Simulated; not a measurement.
**H6PbCBr3N (CH3NH3PbBr3): band gap by G0W0 on PBEsol**

How far does one-shot GW move the PBEsol gap of H6PbCBr3N (CH3NH3PbBr3)?

Program: an electronic-structure code. Level of theory: PBEsol, then G0W0 on it, plane waves, PAW. Results are calculated unless marked as measured.

The structure was built from a prototype and need not be the compound's stable phase.

## (1) Set-up

The cell holds 12 atoms: 1 C, 1 N, 6 H, 1 Pb and 3 Br. Cell: a = 5.930 Å, b = 5.930 Å, c = 5.930 Å, α = 90.0°, β = 90.0°, γ = 90.0°. It derives from Br3C1H6N1Pb1.

The start is a generated structure, not a measured one. Spin-orbit coupling is left out unless a step names it.

The logs state that the PAW files were generated under PBE.

## (2) Relaxation

The structure is relaxed first.

This step: DFT, PBEsol-D3(BJ), plane waves, PAW; PAW set soft_1.

input.yaml

```yaml
crystal:
  lattice:
    - [5.93, 0.0, 0.0]
    - [0.0, 5.93, 0.0]
    - [0.0, 0.0, 5.93]
  atoms:
    - { symbol: C, position: [0.874823685, 0.9899858948, 0.9962447106] }
    - { symbol: "N", position: [0.125176315, 0.0100141052, 0.0037552894] }
    - { symbol: H, position: [0.8286720535, 0.813102233, 0.975340682] }
    - { symbol: H, position: [0.1920075275, 0.9494348484, 0.855742094] }
    - { symbol: H, position: [0.8103035488, 0.0880121797, 0.8545309822] }
    - { symbol: H, position: [0.16880263, 0.1766069147, 0.0234465015] }
    - { symbol: H, position: [0.8040318015, 0.0543261796, 0.153418558] }
    - { symbol: H, position: [0.1861011248, 0.9177111395, 0.137218743] }
    - { symbol: Pb, position: [0.5, 0.5, 0.5] }
    - { symbol: Br, position: [0.5, 0.5, 0.0] }
    - { symbol: Br, position: [0.5, 0.0, 0.5] }
    - { symbol: Br, position: [0.0, 0.5, 0.5] }
kpoints:
  mp_grid: { grid: [4, 4, 4] }
hamiltonian:
  xc: pbesol
  dispersion: d3bj
  pseudopotentials: { kind: paw, paw: { folder: soft_1 }, xc_functional: pbe }
scf:
  occupations: { method: fermi_dirac, width: 0.02 }
relax:
  f_tol: 0.02
  max_steps: 100
  cell: {}
```

Launch:

```bash
$ dft run input.yaml --threads 2 --pin off --max-ram 92160MiB --backend cuda --events-out ev --progress --plain --runs-dir out --devices 1 --max-vram 13GiB
```

Numbers of over 12 decimals in the logs are rounded to 6 here.

What it wrote:

```text
GPUs: using 1 of 1 available (devices: 1).
Engine: dft, x86_64-unknown-linux-gnu
Pseudopotentials: kind: paw
Pseudopotential: C, paw, valence charge 4, recommended cutoff 420 eV (normal), soft_1/C.paw
Pseudopotential: N, paw, valence charge 5, recommended cutoff 420 eV (normal), soft_1/N.paw
Pseudopotential: H, paw, valence charge 1, recommended cutoff 420 eV (normal), soft_1/H.paw
Pseudopotential: Pb, paw, valence charge 14, recommended cutoff 420 eV (normal), soft_1/Pb.paw
Pseudopotential: Br, paw, valence charge 7, recommended cutoff 420 eV (normal), soft_1/Br.paw
Functional definition: PBEsol
  exchange = pbesol_x
  correlation = pbesol_c
device memory: the entry about to start is reckoned to put 1.8 GiB on a device that reports 34.2 GiB free (of which the cap on the GPU budget leaves the run 13.0 GiB)
GPU FFT provider: cuFFT
GPU libraries: cuBLAS 13.8.2, cuFFT 12.4.0, cuSOLVER 12.3.4
Crystal: 12 atoms, lattice volume = 208.528 Å³
Basis set: ecut = 420 eV, 4067 PW (Γ), exchange–correlation on 80×80×80 points (8 copies of the dense FFT grid, shifted against one another)
Bands: 37, of which v1, the nominal top of the filled ones, is band 25 counted from 1 (24 counted from 0)
Symmetry: 1 space group operations
Space group: P1 (ITA 1), of the structure as read, at distance tolerance 5.9e-5 Å
k-points: 36 of 64 (time reversal used)
Non-local potential: C, projectors of the file, l = 0: 2, l = 1: 2, l = 2: 1
Non-local potential: N, projectors of the file, l = 0: 2, l = 1: 2, l = 2: 1
Non-local potential: H, projectors of the file, l = 0: 2, l = 1: 1
Non-local potential: Pb, projectors of the file, l = 0: 2, l = 1: 2, l = 2: 2, l = 3: 1
Non-local potential: Br, projectors of the file, l = 0: 2, l = 1: 2, l = 2: 2
PAW form: soft (Blöchl's): semilocal exchange-correlation on the pseudo side does not see the compensation charge
PAW frozen core: C, regenerated for the run's functional, and the local potential with it (the file was generated under x = pbe(κ = 0.804, μ = 0.219515), c = pbe(β = 0.066725))
PAW frozen core: N, regenerated for the run's functional, and the local potential with it (the file was generated under x = pbe(κ = 0.804, μ = 0.219515), c = pbe(β = 0.066725))
PAW frozen core: Pb, regenerated for the run's functional, and the local potential with it (the file was generated under x = pbe(κ = 0.804, μ = 0.219515), c = pbe(β = 0.066725))
PAW frozen core: Br, regenerated for the run's functional, and the local potential with it (the file was generated under x = pbe(κ = 0.804, μ = 0.219515), c = pbe(β = 0.066725))
PAW one-centre angular grid: C, 110 points (default); XC on 64 Gauss nodes
PAW one-centre angular grid: N, 110 points (default); XC on 64 Gauss nodes
PAW one-centre angular grid: H, 110 points (default); XC on 64 Gauss nodes
PAW one-centre angular grid: Pb, 590 points (default); XC on 64 Gauss nodes
PAW one-centre angular grid: Br, 110 points (default); XC on 64 Gauss nodes
Initial density: superposition of atomic densities (chi_scale 0.1, normalization cell), built separately for each of the 2 bonded fragments (scf.initial_density.interfragment_charge_transfer: auto; true builds it for the cell as a whole; a typed value also counts as a typed key of the start: scf.initial_density.chi_scale says what that changes, if anything)
Initial wavefunctions: pseudopotential atomic-orbital guess
GPU buffer pool allocated for 64000 grid points (all kernels)
GPU transforms: local potential and band sums: pruned to the plane-wave sphere, on 40×40×40
Functional: x = pbesol(κ = 0.804, μ = 0.123457), c = pbesol(β = 0.046)
SCF iter   1: F=—  HF=-20695.390613 eV  |F-HF|=—  |Δ(HF+E_count)|=         —  Δρ=6.41e-2  dr2=8.12e0  ethr=3.10e-3  ⟨swp⟩=7.2  Hψ=6674  notcnv=0  defer=20
preconditioner: auto → Resta (q_TF=auto, 2.150 Å⁻¹)  ε∞=2.5  [insulator: Δε(μ)=1.586 eV  Ē_g=14.702 eV  σ=0.020 eV  W_gap=1.00  n_scr=32 (ndim 8)  ℏωp=17.8 eV  f_vac=0.031  D(μ)=0.00/eV (n_scr^D=0)  ε∞_Penn≈2.5]
SCF iter   2: F=—  HF=-20693.101487 eV  |F-HF|=—  |Δ(HF+E_count)|=    2.29e0  Δρ=2.92e-2  dr2=1.30e0  ethr=3.10e-3  ⟨swp⟩=3.0  Hψ=2851  notcnv=0  defer=231
SCF iter   3: F=—  HF=-20692.769437 eV  |F-HF|=—  |Δ(HF+E_count)|=   3.32e-1  Δρ=6.99e-3  dr2=9.21e-2  ethr=2.60e-3  ⟨swp⟩=2.1  Hψ=2237  notcnv=0  defer=221
SCF iter   4: F=—  HF=-20692.777514 eV  |F-HF|=—  |Δ(HF+E_count)|=   8.08e-3  Δρ=1.42e-3  dr2=4.32e-3  ethr=1.84e-4  ⟨swp⟩=2.1  Hψ=2260  notcnv=0  defer=221
SCF iter   5: F=—  HF=-20692.782342 eV  |F-HF|=—  |Δ(HF+E_count)|=   4.83e-3  Δρ=3.20e-4  dr2=3.14e-4  ethr=8.64e-6  ⟨swp⟩=2.7  Hψ=2096  notcnv=0  defer=221
SCF iter   6: F=—  HF=-20692.782641 eV  |F-HF|=—  |Δ(HF+E_count)|=   3.00e-4  Δρ=8.64e-5  dr2=2.57e-5  ethr=6.28e-7  ⟨swp⟩=2.0  Hψ=2011  notcnv=0  defer=221
SCF iter   7: F=—  HF=-20692.782601 eV  |F-HF|=—  |Δ(HF+E_count)|=   4.04e-5  Δρ=3.88e-5  dr2=3.32e-6  ethr=5.14e-8  ⟨swp⟩=2.0  Hψ=2019  notcnv=0  defer=221
SCF iter   8: F=—  HF=-20692.782605 eV  |F-HF|=—  |Δ(HF+E_count)|=   3.80e-6  Δρ=2.01e-5  dr2=7.50e-7  ethr=6.64e-9  ⟨swp⟩=2.0  Hψ=1980  notcnv=0  defer=221
[...]
relax step  12: F+E_penalty+E_count = -20693.03680857 eV  Δ(F+E_penalty+E_count) = -6.796e-4 eV  max|allowed force component| = 9.121e-2 eV/Å  Δτ_max = 0.0675 Å  P = -0.118 GPa  Ω = 199.506 Å³  energy of the carried Pulay correction = +5.865e-3 eV  (7 SCF iters, dr2 threshold 1.23e-7 eV, accepted)
relax step  13: F+E_penalty+E_count = -20693.03686061 eV  Δ(F+E_penalty+E_count) = -5.204e-5 eV  max|allowed force component| = 6.497e-2 eV/Å  Δτ_max = 0.0234 Å  P = -0.107 GPa  Ω = 199.898 Å³  energy of the carried Pulay correction = +5.605e-3 eV  (5 SCF iters, dr2 threshold 5.20e-7 eV, accepted)
relax step  14: F+E_penalty+E_count = -20693.03771633 eV  Δ(F+E_penalty+E_count) = -8.557e-4 eV  max|allowed force component| = 1.781e-2 eV/Å  Δτ_max = 0.0209 Å  P = +0.020 GPa  Ω = 199.297 Å³  energy of the carried Pulay correction = +6.004e-3 eV  (6 SCF iters, dr2 threshold 2.64e-7 eV, accepted)
relax step  15: F+E_penalty+E_count = -20693.03781944 eV  Δ(F+E_penalty+E_count) = -1.031e-4 eV  max|allowed force component| = 1.083e-2 eV/Å  Δτ_max = 0.0206 Å  P = -0.004 GPa  Ω = 199.358 Å³  energy of the carried Pulay correction = +5.963e-3 eV  (6 SCF iters, dr2 threshold 7.95e-9 eV, accepted)
relax step  16: F+E_penalty+E_count = -20693.03308862 eV  Δ(F+E_penalty+E_count) = +4.731e-3 eV  max|allowed force component| = 1.244e-2 eV/Å  Δτ_max = 0.0000 Å  P = -0.033 GPa  Ω = 199.358 Å³  stress off target by 5.38e-2 GPa  SCF on the basis re-selected at this cell (its energy is not comparable with the rows above)  (5 SCF iters)
relax step  17: F+E_penalty+E_count = -20693.03328045 eV  Δ(F+E_penalty+E_count) = -1.918e-4 eV  max|allowed force component| = 3.494e-3 eV/Å  Δτ_max = 0.0080 Å  P = -0.000 GPa  Ω = 199.148 Å³  energy of the carried Pulay correction = +1.378e-4 eV  (6 SCF iters, dr2 threshold 7.23e-9 eV, accepted)
relax step  18: F+E_penalty+E_count = -20693.03313293 eV  Δ(F+E_penalty+E_count) = +1.475e-4 eV  max|allowed force component| = 3.447e-3 eV/Å  Δτ_max = 0.0000 Å  P = -0.001 GPa  Ω = 199.148 Å³  stress off target by 1.65e-2 GPa  SCF on the basis re-selected at this cell (its energy is not comparable with the rows above)  (4 SCF iters)
basis re-selected at this cell: Δ(F+E_penalty+E_count) = +1.475e-4 eV, ΔP = -0.000 GPa vs the last step (what re-selecting the basis moved, of the pressure what is left beyond the Pulay correction that the steps carried, after the strain that the cell walked since its last selection, with what the two solves' SCF thresholds leave and, on support functions, any second-order correction that the steps lacked; it is no m [...]
SCF converged after 4 iterations
Free energy (F): -20693.033133 eV
Harris-Foulkes:  -20693.033133 eV  (|F-HF|=4.37e-11)
Internal energy: -20693.033133 eV  (E = F + TS)
E sigma→0 (E₀):  -20693.033133 eV
Fermi energy:    3.751208 eV
--- Per-component energies (eV) ---
  E_band       = -298.883899
  E_kinetic    = 986.400125
  E_local      = -2856.023943  (includes V_loc(G=0)·N_el)
  E_nonlocal   = 525.311330
  E_hartree    = 1012.837583
  E_xc         = -946.582975
  E_vxc        = -665.175625  (∫ρ·V_xc dr)
  E_paw        = -17270.479708  (= ΣΔE_a)
  E_vpaw       = -315.065643  (= ΣTr[D̂ρ^β])
  E_aug_tail   = -0.005247  (compensation charges beyond the density's cutoff)
  E_ewald      = -2143.748580
  E_disp       = -1.129899  (pairwise vdW)
  E_core_change = 0.388182  (= ΣΔE_core)
  E_smearing   = -0.000000  (= −TS)
  E_closure    = -0.000000  (closes the sum)
  Σ components = -20693.033133   (vs F -20693.033133, Δ=0.00e0)
--- Forces (eV/Å), atoms counted from 1 ---
  atom   1  C      0.00031199     0.00098322    -0.00114177
  atom   2  N     -0.00051034    -0.00164538    -0.00072289
  atom   3  H     -0.00022505    -0.00244433     0.00063034
  atom   4  H     -0.00089226     0.00036146     0.00344701
  atom   5  H     -0.00175538    -0.00043197    -0.00012587
  atom   6  H      0.00098385     0.00134450    -0.00084607
  atom   7  H      0.00007034    -0.00009153    -0.00061349
  atom   8  H      0.00131402    -0.00022676    -0.00169441
  atom   9  Pb     0.00102324    -0.00103845     0.00008444
  atom  10  Br     0.00172206     0.00309309     0.00003730
  atom  11  Br    -0.00250856     0.00038330     0.00080143
  atom  12  Br     0.00046914    -0.00028661     0.00014315
  max |Σ_I F_I| component: 3.06e-6 eV/Å
--- Stress (GPa, compression-positive) ---
       -0.000611       0.004848       0.003919
        0.004848       0.013989       0.002544
        0.003919       0.002544      -0.015508
  P = ⅓ Tr σ = -0.0007 GPa (-0.007 kbar)
--- Band table (eV; the first three rows and the last of 36) ---
  k-point 0: bands = [... 21 lower, 0.9325, 0.9977, 1.2029, 1.2928, 6.5360, 7.6198, 7.8134, 8.0588, ... 8 higher]
  k-point 1: bands = [... 21 lower, 0.9101, 1.0101, 1.2223, 1.3402, 6.8633, 7.1698, 7.5898, 8.1653, ... 8 higher]
  k-point 2: bands = [... 21 lower, 1.0045, 1.1372, 1.2337, 1.7364, 5.7828, 7.4549, 8.0785, 8.1034, ... 8 higher]
  k-point 35: bands = [... 21 lower, 1.1310, 1.4801, 1.4839, 2.7459, 4.7612, 4.7910, 5.0741, 7.9090, ... 8 higher]
--- Relaxed structure (16 steps of the walk, 16 accepted, 2 SCFs on fresh bases) ---
  F+E_penalty+E_count = -20693.03313293 eV   max|allowed force component| = 3.447e-3 eV/Å   (the final SCF, on the basis selected at the relaxed cell)
  cell:  # Å, volume = 199.1478 Å³
    - [5.821319, 0.032416, 0.00227126]
    - [0.032416, 5.940416, -0.00472108]
    - [0.00227126, -0.00472108, 5.759048]
  atoms:
    - { symbol: C, position: [0.904791, 0.954031, 0.999676] }
    - { symbol: N, position: [0.133100, 0.059819, 0.000403052] }
    - { symbol: H, position: [0.928264, 0.770429, 0.998164] }
    - { symbol: H, position: [0.228547, 1.014644, 0.853203] }
    - { symbol: H, position: [0.811108, 0.00787117, 0.843481] }
    - { symbol: H, position: [0.124590, 0.234717, 0.00169849] }
    - { symbol: H, position: [0.810958, 0.00600731, 0.156767] }
    - { symbol: H, position: [0.228356, 1.013205, 0.146915] }
    - { symbol: Pb, position: [0.484565, 0.490618, 0.499848] }
    - { symbol: Br, position: [0.419029, 0.544518, -0.000133202] }
    - { symbol: Br, position: [0.440937, -0.013210, 0.500151] }
    - { symbol: Br, position: [-0.024327, 0.416543, 0.499524] }
```

It took 74 s on 1 × NVIDIA H100 80GB HBM3 (shared by 6 runs) with 2 threads of AMD EPYC 7R13 (Zen 3), shared host; peak memory 1 GiB; 2.1 min of CPU time.

Step by step:

```csv
step,energy less that of the first step (eV),largest force component (eV/Å),pressure (GPa),volume (Å³)
1,0.0000,1.0929,-0.32,208.53
2,-0.1494,0.8510,0.14,201.54
3,-0.2036,0.2304,-0.03,200.77
4,-0.2114,0.0733,-0.03,200.81
5,-0.2178,0.0955,0.01,201.16
6,-0.2276,0.1537,-0.13,201.93
7,-0.2350,0.1732,-0.28,201.31
8,-0.2439,0.1573,-0.07,200.45
9,-0.2468,0.2489,-0.32,199.21
10,-0.2504,0.0960,0.14,199.28
11,-0.2535,0.0444,-0.01,199.75
12,-0.2542,0.0912,-0.12,199.51
13,-0.2543,0.0650,-0.11,199.90
14,-0.2551,0.0178,0.02,199.30
15,-0.2552,0.0108,0.00,199.36
16*,-0.2505,0.0124,-0.03,199.36
17,-0.2507,0.0035,0.00,199.15
18*,-0.2505,0.0034,0.00,199.15
```

Relaxation steps marked * repeat the geometry before them on a plane-wave basis chosen anew for their cell, so energy and pressure can jump there.

```csv
cell as run,before,after,change
a (Å),5.930,5.821,-1.8 %
b (Å),5.930,5.941,+0.2 %
c (Å),5.930,5.759,-2.9 %
α (°),90.00,90.09,+0.1 %
β (°),90.00,89.96,-0.0 %
γ (°),90.00,89.37,-0.7 %
volume (Å³/atom),17.38,16.60,-4.5 %
```

The atoms that moved most (Å, as changes of fractional coordinates times the final cell):

```csv
atom,dx,dy,dz,length
H3,0.578,-0.250,0.132,0.644
H8,0.249,0.569,0.055,0.623
Br10,-0.470,0.262,-0.001,0.538
Br12,-0.144,-0.497,-0.002,0.517
H5,0.002,-0.476,-0.063,0.480
H6,-0.256,0.344,-0.126,0.446
H4,0.215,0.389,-0.015,0.444
Br11,-0.344,-0.080,0.001,0.354
```

The program's warnings for this run: band table not solved further.

(Continued in part 2 of 3.)

[Paths, hosts, dates, memory and timing lines, banners, echoed tables and standing remarks are left out of the program output.]

[Logs are printed without paths, hosts, clocks, repeated set-up lines and the standing remarks that a program may print on its own settings, such as how far it seeks lower states.]

[Runs of the session that timed out or met a known fault of the program may be left out.]

[Cells called generated may have been cut or substituted from an entry of the Crystallography Open Database or the Materials Project.]

[Hosts, paths, dates, database ids (printed as entryN), source tags and the programs' standing remarks are cut or masked in the printed files.]

[Where an RPA ε∞ is given, it is that of the G0W0 mesh and is not shown converged in it. Names of k-points follow the symmetry that the program found, which can be lower than the space group named. Band edges on a path are those of the sampled points; other points can move an edge, and change direct to indirect where valleys lie close.]

[Hybrid gaps are those of their k-mesh and are not shown converged in it.]
